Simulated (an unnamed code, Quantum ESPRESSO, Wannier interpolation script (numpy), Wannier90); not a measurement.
# Do two codes agree on the Hall response of 2H MnSe2 monolayer?, part 2 of 3

Aim: run one cell of 2H MnSe2 monolayer through two programs and see how far the Hall conductivities agree.

unnamed code, and Quantum ESPRESSO with Wannier90; PBE, plane waves, spinors with spin–orbit coupling; Wannier interpolation.

So far. Step 4 (SCF on spinors, the unnamed code): The run ends ferromagnetic, in the typed pattern. Step 5 (Topological invariants): The lowest 47 bands and the next ones touch, or come too close for this mesh to tell, so no index of the whole zone is read.

**7. Berry-phase sums**

Level of this step: Wannier interpolation of PBE plane-wave DFT on spinors with spin-orbit coupling, norm-conserving fully relativistic potentials; rigid bands, intrinsic parts; majority spin along the axis (Wannier interpolation script (numpy)).

Now the model is summed over the zone. Several meshes show the convergence; the finer ones use the symmetry of the state to skip equivalent points.

A script picks the subspace from the projections, lowers the spread by a short descent, and takes spin and orbital operators from the orthonormalised projections. Pairs of states closer than 0.02 eV are damped in the spin and orbital sums (the key broadening serves the optics alone). Meshes are rounded to multiples of the Wannier mesh, and the results are averaged over the point group, which imposes its zeros and equalities. The tops of the windows are set anew from the energies on the Wannier mesh. The cell holds 16.4 Å along the normal, vacuum included. Logs give S/cm of that cell; tables and results give the sheet's conductance, and components with a current or field along the normal have no meaning. The axis is that of the majority spin, which the programs print as a positive magnetization.

Input file berry.in:

```
seed = w
model = projections
fermi_energy = 1.15504
temperature = 100
threads = 4
electrons = 19
moments = 0.000 -0.000 2.356  -0.000 -0.000 -0.095  -0.000 0.000 -0.095
meshes = 55 55 1  120 120 1  180 180 1
reduce_mesh = true
outer_window = -13.89 11.99
frozen_window = -13.89 4.16
subspace_iterations = 15
spread_steps = 150
start = atomic
broadening = 0.1
plane = -0.5 -0.5 -0.0  1 0 0  0 1 0
plane_points = 61
node_window = 0.2
node_mesh = 14
tight_binding_limit = true
bands_file = bands.tsv
path = 0 0 0  0.5 -0 0  0.33333333 0.33333333 0  0 0 0
check_window = 1.5
```

Command:

```
python berry.py berry.in
```

Output:

```text
Wannier interpolation of Berry-phase quantities

 bands 76, functions 28, k-points 25 (5 5 1), neighbours 8
 states in the outer window: 44 to 47; frozen: 26 to 26
 subspace: Omega_I = 31.6628 A^2 after 15 iterations; least singular value of the projections 3.05e-01; spread descent 150 steps; share on the trial orbitals 0.9816
 total spread 38.6363 A^2
   n      centre (A)                     spread (A^2)
   1    0.0001    0.0057    8.1749     3.7759
   2    0.0000    0.0206    8.1750     4.2049
   3    0.0000    0.0026    8.1750     0.6711
   4    0.0000    0.0077    8.1750     1.0064
   5    0.0000   -0.0051    8.1750     0.6573
   6    0.0000   -0.0095    8.1750     0.8035
[...]
sums are averaged over 12 operations of the point group (6 with time reversal)
 Fermi level of the model for 19 electrons at 100 K: 1.1442 eV (-11 meV from the typed one)

 bands on the path within 1.5 eV of the Fermi level: miss against the run's own, r.m.s. 15.9 meV, largest 63 meV (520 levels)
 model ready after 4 s

 anomalous Hall conductivity at the Fermi level (S/cm)
   mesh            T = 0: yz          zx          xy    |  T: yz          zx          xy       seconds   points summed
   55   55    1          0.0         0.0       -16.1  |         0.0         0.0       -18.6       1.0      3025
  120  120    1          0.0         0.0       -34.5  |         0.0         0.0       -34.1       0.9      2725
  180  180    1          0.0         0.0       -33.8  |         0.0         0.0       -35.4       1.9      5875
 mesh 55 55 1: spin Hall z:xy x:yz y:zx       0.1       2.0       1.0; orbital     332.4    -128.6      32.1; Nernst   0.000   0.000  -0.027
 mesh 120 120 1: spin Hall z:xy x:yz y:zx       0.7       1.9       1.0; orbital     331.1    -128.0      32.6; Nernst   0.000   0.000   0.035
 mesh 180 180 1: spin Hall z:xy x:yz y:zx       0.6       1.8       0.9; orbital     331.5    -127.8      32.4; Nernst   0.000   0.000   0.026
 without the off-diagonal position elements, mesh 120 120 1, at T:         0.0         0.0       -33.4
 largest part removed by the averaging on the shifted mesh 55 55 1 (noise of model and mesh): ahc 0, shc 66, ohc 20

 at the Fermi level, T = 100 K: states below 19.000, density of states 2.712 /eV a cell
 anomalous Nernst conductivity yz zx xy (A/(m K)):     0.000     0.000     0.026
 plasma energies xx yy zz (eV):    2.236    2.236    0.000
 spin moment of the model (muB):    0.000    0.000    2.257
 orbital moment about the atoms (muB):   0.0000   0.0000   0.0846
 spin Hall conductivity ((hbar/e) S/cm); rows current, columns field
   x         0.0        0.0        0.0
             0.0        0.0        1.8
             0.0       -0.9        0.0
   y         0.0        0.0       -1.8
             0.0        0.0        0.0
             0.9        0.0        0.0
   z         0.0        0.6        0.0
            -0.6        0.0        0.0
             0.0        0.0        0.0
 orbital (atom-centred) Hall conductivity ((hbar/e) S/cm); rows current, columns field
   x         0.0        0.0        0.0
             0.0        0.0     -127.8
             0.0      -32.4        0.0
   y         0.0        0.0      127.8
             0.0        0.0        0.0
            32.4        0.0        0.0
   z         0.0      331.5        0.0
          -331.5        0.0        0.0
             0.0        0.0        0.0
[...]
curvature map on 61 x 61 points: largest |Omega| x y z (A^2)        2.1        2.4       75.2

 touching points of neighbouring bands within 0.2 eV: 0 found (0 s; the search isn't exhaustive)
    k (fractional)              lower band  E-EF (eV)  Chern number

 done after 10 s
```

Elapsed: 10 s, on 4 threads of Arm Neoverse V2, shared host; peak memory 0.15 GiB; 24 s of CPU time.

The model follows the run's bands within 1.5 eV of the Fermi energy to 16 meV r.m.s. and 63 meV at worst, inside the 50 and 400 meV that were set as limits.

On the meshes from coarse to fine the Hall conductance at 100 K reads -0.078, -0.144 and -0.149 e²/h. The last step changes it by about 4 %.

On the meshes from coarse to fine the spin Hall component z:xy at 100 K reads 0.000, 0.003 and 0.003 (hbar/e) e²/h. The value is small.

T = 100 K, mesh [180, 180, 1]. Table of anomalous Hall conductivity, xy by shift of the Fermi energy, zero at the neutral filling:

```csv
shift of the Fermi energy (eV),"anomalous Hall conductivity, xy (e²/h)"
-1.50,-0.206
-1.40,0.428
-1.35,0.558
-1.25,0.591
-1.20,0.146
-1.10,-0.012
-1.00,0.012
-0.95,0.025
-0.85,0.049
-0.75,-0.032
-0.70,-0.11
-0.60,-0.045
-0.55,0.003
-0.45,0.02
-0.35,0.004
-0.30,-0.007
-0.20,-0.053
-0.10,-0.09
-0.05,-0.114
0.00,-0.149
0.05,-0.167
0.10,-0.265
0.20,-0.328
0.30,0.577
0.35,0.043
0.45,-0.291
0.55,-0.306
0.60,-0.34
0.70,-0.406
0.75,-0.444
0.85,-0.529
0.95,-0.633
1.00,-0.695
1.10,-0.845
1.20,-0.868
1.25,-0.275
1.35,-1.45
1.40,-1.26
1.50,0.634
```

T = 100 K, mesh [180, 180, 1]. Table of spin Hall conductivity, z:xy by shift of the Fermi energy, zero at the neutral filling:

```
shift of the Fermi energy (eV)  spin Hall conductivity, z:xy ((hbar/e) e²/h)
                         -1.50                                         0.202
                         -1.40                                         0.263
                         -1.35                                         0.365
                         -1.25                                         0.378
                         -1.20                                         0.178
                         -1.10                                         0.021
                         -1.00                                         0.008
                         -0.95                                         0.001
                         -0.85                                        -0.014
                         -0.75                                          0.02
                         -0.70                                         0.053
                         -0.60                                         0.022
                         -0.55                                         0.002
                         -0.45                                        -0.001
                         -0.35                                         0.007
                         -0.30                                         0.011
                         -0.20                                         0.007
                         -0.10                                         0.005
                         -0.05                                         0.005
                          0.00                                         0.003
                          0.05                                         0.009
                          0.10                                         0.041
                          0.20                                        -0.198
                          0.30                                        -0.076
                          0.35                                        -0.021
                          0.45                                         0.084
                          0.55                                         0.163
                          0.60                                         0.179
                          0.70                                         0.211
                          0.75                                         0.229
                          0.85                                          0.27
                          0.95                                         0.321
                          1.00                                         0.349
                          1.10                                         0.398
                          1.20                                         0.423
                          1.25                                         0.241
                          1.35                                         0.607
                          1.40                                         0.347
                          1.50                                         0.691
```

**8. Self-consistent run, Quantum ESPRESSO**

The second program starts from the same cell and the same pattern of moments (typed as fractions of the valence charge, somewhat larger).

Starting order: parallel moments, majority spin along (0.00, 0.00, 1.00).

Input file scf.in:

```
&control
  calculation = 'scf', prefix = 'w', outdir = './tmp', pseudo_dir = './pseudo'
/
&system
  ibrav = 0, nat = 3, ntyp = 2
  ecutwfc = 82
  occupations = 'smearing', smearing = 'fd', degauss = 0.003675
  nbnd = 59
  noncolin = .true., lspinorb = .true.
  starting_magnetization(1) = 0.400, angle1(1) = 0.0000, angle2(1) = 0.0000
/
&electrons
  conv_thr = 1e-09, mixing_beta = 0.4, mixing_mode = 'plain', electron_maxstep = 100
/
CELL_PARAMETERS angstrom
 3.35245326 -0.00000000 0.00000000
 -1.67622663 2.90330969 0.00000000
 0.00000000 0.00000000 16.35000000
ATOMIC_SPECIES
 Mn 1.0 Mn.upf
 Se 1.0 Se.upf
ATOMIC_POSITIONS crystal
 Mn -0.00000000 -0.00000000 0.50000000
 Se 0.33333333 0.66666667 0.59282819
 Se 0.33333333 0.66666667 0.40717181
K_POINTS automatic
 7 7 1 0 0 0
```

Command:

```
OMP_NUM_THREADS=1 mpirun -n 4 pw.x -nk 4 -in scf.in > scf.out
```

Output:

```text
[excerpt: banner, timings and solver notes left out]
Program PWSCF v.7.5 starts
     bravais-lattice index     =            0
     lattice parameter (alat)  =       6.3352  a.u.
     unit-cell volume          =    1073.9163 (a.u.)^3
     number of atoms/cell      =            3
     number of atomic types    =            2
     number of electrons       =        47.00
     number of Kohn-Sham states=           59
[...]
Called by *egterg:
     Called by h_psi:
     General routines
     Parallel routines
=------------------------------------------------------------------------------=
   JOB DONE.
=------------------------------------------------------------------------------=
=------------------------------------------------------------------------------=
   JOB DONE.
=------------------------------------------------------------------------------=
[key lines of the parts left out:]
total magnetization       =     0.00    -0.00     2.22 Bohr mag/cell
!    total energy              =    -702.73801572 Ry
the Fermi energy is     1.1549 ev
convergence has been achieved in  16 iterations
```

Read from the output:

| Property | Result |
| --- | --- |
| Fermi energy | 1.155 eV |
| magnetization | 0, 0, 2.22 μB |
| absolute magnetization | 3.03 μB |

The run ends ferromagnetic, in the typed pattern.

**9. States on the Wannier mesh**

This interface needs every point of a uniform mesh, without symmetry, and many empty states for the outer window.

Input file nscf.in:

```
&control
  calculation = 'nscf', prefix = 'w', outdir = './tmp', pseudo_dir = './pseudo', verbosity = 'low'
/
&system
  ibrav = 0, nat = 3, ntyp = 2
  ecutwfc = 82
  occupations = 'smearing', smearing = 'fd', degauss = 0.003675
  nbnd = 122
  noncolin = .true., lspinorb = .true.
  starting_magnetization(1) = 0.400, angle1(1) = 0.0000, angle2(1) = 0.0000
  nosym = .true., noinv = .true.
/
&electrons
  conv_thr = 1e-09, mixing_beta = 0.4, mixing_mode = 'plain', electron_maxstep = 100, diago_full_acc = .true.
/
CELL_PARAMETERS angstrom
 3.35245326 -0.00000000 0.00000000
 -1.67622663 2.90330969 0.00000000
 0.00000000 0.00000000 16.35000000
ATOMIC_SPECIES
 Mn 1.0 Mn.upf
 Se 1.0 Se.upf
ATOMIC_POSITIONS crystal
 Mn -0.00000000 -0.00000000 0.50000000
 Se 0.33333333 0.66666667 0.59282819
 Se 0.33333333 0.66666667 0.40717181
K_POINTS crystal
25
 0.0000000000 0.0000000000 0.0000000000 0.04000000
 0.0000000000 0.2000000000 0.0000000000 0.04000000
 0.0000000000 0.4000000000 0.0000000000 0.04000000
 ... (the rest of the uniform mesh)
```

Command:

```
OMP_NUM_THREADS=1 mpirun -n 4 pw.x -nk 4 -in nscf.in > nscf.out
```

Output:

```text
[excerpt: banner, timings and solver notes left out]
[banner, memory and clock lines left out]
     bravais-lattice index     =            0
     lattice parameter (alat)  =       6.3352  a.u.
     unit-cell volume          =    1073.9163 (a.u.)^3
     number of atoms/cell      =            3
     number of atomic types    =            2
     number of electrons       =        47.00
     number of Kohn-Sham states=          122
     kinetic-energy cutoff     =      82.0000  Ry
     charge density cutoff     =     328.0000  Ry
[...]
16.1204  16.1291  16.1383  16.1534  16.3471  16.3758  16.3890  16.4124
    17.7827  17.8501  18.4657  18.5311  18.5516  18.5857  19.2403  19.2682
    19.3885  19.4887  19.6444  19.6661  19.9018  20.0352  20.3102  20.5088
    21.7346  21.7717  21.7814  21.8102  22.1394  22.1556  22.7468  22.7608
    23.3699  23.5093
     the Fermi energy is     1.1333 ev
     (compare with:     1.1549 eV, computed in scf)
     XML data file, pseudopotentials, collected wavefunctions
```

**10. The interface to Wannier90**

Overlaps between neighbouring points give spreads and the position operator; the spin matrices serve the spin current.

Input file pw2wan.in:

```
&inputpp
  outdir = './tmp', prefix = 'w', seedname = 'w'
  write_mmn = .true., write_amn = .true., write_spn = .true., spn_formatted = .true.
/
```

Command:

```
OMP_NUM_THREADS=1 mpirun -n 4 pw2wannier90.x -in pw2wan.in > pw2wannier90.out
```

Output:

```text
[excerpt: banner, timings and solver notes left out]
[banner, memory and clock lines left out]
     Reading nscf_save data
     ./tmp/w.save/
     IMPORTANT: XC functional enforced from input :
     Exchange-correlation= PBE
                           (   1   4   3   4   0   0   0)
     Any further DFT definition will be discarded
     Please, verify this is what you really want
     Reading collected, re-writing distributed wavefunctions
      Spin CASE ( non-collinear )
  Wannier mode is: standalone
  -----------------
  *** Reading nnkp
  -----------------
[...]
0.000000    0.000000    2.438513  2  1  1    1.000000
[... cut ...]
  *** Compute  A projections
  Number of local k points =       25
  AMN calculated
  ---------------
  *** Compute  M
  ---------------
  Number of local k points =       25
  MMN calculated
  ------------------
  *** Compute  Spin
  ------------------
  Number of local k points =       25
  SPIN calculated
  *** Orbital terms are not computed
  *** SHC terms are not computed
  ----------------
  *** Write bands
  ----------------
  *** Plot info is not printed
  *** Parity info is not printed
  ------------
  *** Stop pp
  ------------
     Internal routines:
     Internal routines:
```

**11. Wannier90**

The subspace is chosen for smoothness across the zone with the frozen states kept; with no localisation steps the functions are the projections of the trial orbitals on that subspace.

Input file w.win:

```
num_wann = 28
num_bands = 94
exclude_bands = 1-28
dis_win_max = 21.83
dis_froz_max = 4.15
dis_num_iter = 100
dis_conv_tol = 1e-7
dis_mix_ratio = 0.8
num_iter = 0
conv_tol = 1e-6
conv_window = 4
num_print_cycles = 50
guiding_centres = true
spinors = true
spn_formatted = true
write_u_matrices = true
begin projections
f=-0.000000,-0.000000,0.500000:s;d
f=0.333333,0.666667,0.592828:s;p
f=0.333333,0.666667,0.407172:s;p
end projections
begin unit_cell_cart
ang
 3.35245326 -0.00000000 0.00000000
 -1.67622663 2.90330969 0.00000000
 0.00000000 0.00000000 16.35000000
end unit_cell_cart
begin atoms_frac
Mn -0.00000000 -0.00000000 0.50000000
Se 0.33333333 0.66666667 0.59282819
Se 0.33333333 0.66666667 0.40717181
end atoms_frac
mp_grid = 5 5 1
begin kpoints
 0.0000000000 0.0000000000 0.0000000000
 0.0000000000 0.2000000000 0.0000000000
 0.0000000000 0.4000000000 0.0000000000
 ... (the rest of the uniform mesh)
end kpoints
```

Command:

```
OMP_NUM_THREADS=1 mpirun -n 4 wannier90.x w > wannier90.out
```

Output:

```text
[excerpt: banners, tables of k-points and intermediate centres left out]
                                    SYSTEM
                                    ------
                              Lattice Vectors (Ang)
                    a_1     3.352453  -0.000000   0.000000
                    a_2    -1.676227   2.903310   0.000000
                    a_3     0.000000   0.000000  16.350000
                   Unit Cell Volume:     159.13798  (Ang^3)
                        Reciprocal-Space Vectors (Ang^-1)
                    b_1     1.874205   1.082073  -0.000000
[...]
 All done: wannier90 exiting
```

Numbers from this step:

```
gauge-invariant spread : 28.66 Å²
diagonal spread        : 0.03686 Å²
off-diagonal spread    : 10.34 Å²
total spread           : 39.04 Å²
```

Interpolated by postw90 (geninterp) along a path through the zone, the model misses the run's bands near the Fermi energy by 18 meV r.m.s. (62 meV at most).

(Part 2 of 3 ends here.)

[Logs and program files are shortened in this print: banners, set-up blocks, solver, clock and traceback lines can be left out without a mark of their own.]

[Logs are printed without paths, hosts, clocks, repeated set-up lines and the standing remarks that a program may print on its own settings, such as how far it seeks lower states.]

[Hosts, paths, dates, database ids (printed as entryN), source tags and the programs' standing remarks are cut or masked in the printed files.]

[Where a cell is said to come from a database of computed structures, the database is the Materials Project.]

[Lattice constants of own cells that a recipe calls measured were typed without a cited source.]
